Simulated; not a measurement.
# Ga2S2 4 layers, AB: dipole of the cell against applied field, fitted and tested on a withheld row

System: Ga2S2 4 layers, AB, 8 S and 8 Ga in the cell. Cell as run: a = 3.537, b = 3.537, c = 45.052 Å, angles 90.0, 90.0, 120.0°, 16 atoms. From the study “4-layer Ga2S2 (AB) in a perpendicular field”.

Method: plane-wave DFT, PBEsol-D3(BJ), built-in PAW; response to a field along the normal, atoms held. Semilocal functionals give gaps that are too small, and excitons are not included. Spin-orbit coupling is left out.

Results; the value marked ? is withheld:

| applied field (V/Å) | dipole of the cell (e·Å) |
| --- | --- |
| -0.3 | -0.452 |
| -0.1 | ? |
| 0 | 0.002 |
| 0.1 | 0.153 |
| 0.5 | 0.758 |

Q: Choose a law, fit it, and give the withheld dipole of the cell (applied field = -0.1 V/Å).

**Law.** In a weak field the induced dipole is proportional to the field, so the points should lie on a straight line whose intercept is the permanent dipole. In symbols, p = c0 + c1 F, with dipole of the cell in e·Å.

**Fit.** Least squares on 4 rows: the means are 0.075 for F and 0.11525 for the value; the sums about the means are Sxx = 0.3275 and Sxy = 0.495325. So c1 = Sxy/Sxx = 1.51244 and c0 = 0.11525 − c1 × 0.075 = 0.0018168.

| applied field (V/Å) | computed | fit | computed − fit |
| --- | --- | --- | --- |
| -0.3 | -0.452 | -0.4519 | -0.0001 |
| 0 | 0.002 | 0.0018 | 0.0002 |
| 0.1 | 0.153 | 0.1531 | -0.0001 |
| 0.5 | 0.758 | 0.7580 | 0.0000 |

The slope, 1.51 e Å²/V, is the response of the cell; times 14.40 eV Å it is a polarisability volume α of 21.8 Å³. Over the cell's area of 10.83 Å², 4πα/A = 25.3 Å, which in a slab model is d (1 − 1/ε).

**Prediction.** At applied field = -0.1 V/Å the law predicts -0.1494 e·Å. The computed value is -0.150 e·Å, within one unit of its last digit of the prediction. The row lies between fitted rows, so this is an interpolation. The miss is of the size of the rounding of the printed values.

Wall times in the study that this comes from, which may hold more runs than are used here (PBEsol-D3(BJ), GaS, 16 atoms, k-mesh 18×18×1, cutoff 420 eV), all on 8 threads of Arm Neoverse V2, shared host:

| run | runs | wall time |
| --- | --- | --- |
| SCF, bands and DOS | 2 | 72 to 82 s each |
| SCF and bands | 3 | 61 to 68 s each |

[Hosts, paths, dates, database ids (printed as entryN), source tags and the programs' standing remarks are cut or masked in the printed files.]

[Maps of the electrostatic potential energy from the program leave out the sawtooth potential of an applied field or a dipole correction, so their vacuum need not be flat; planar profiles and work functions include it.]
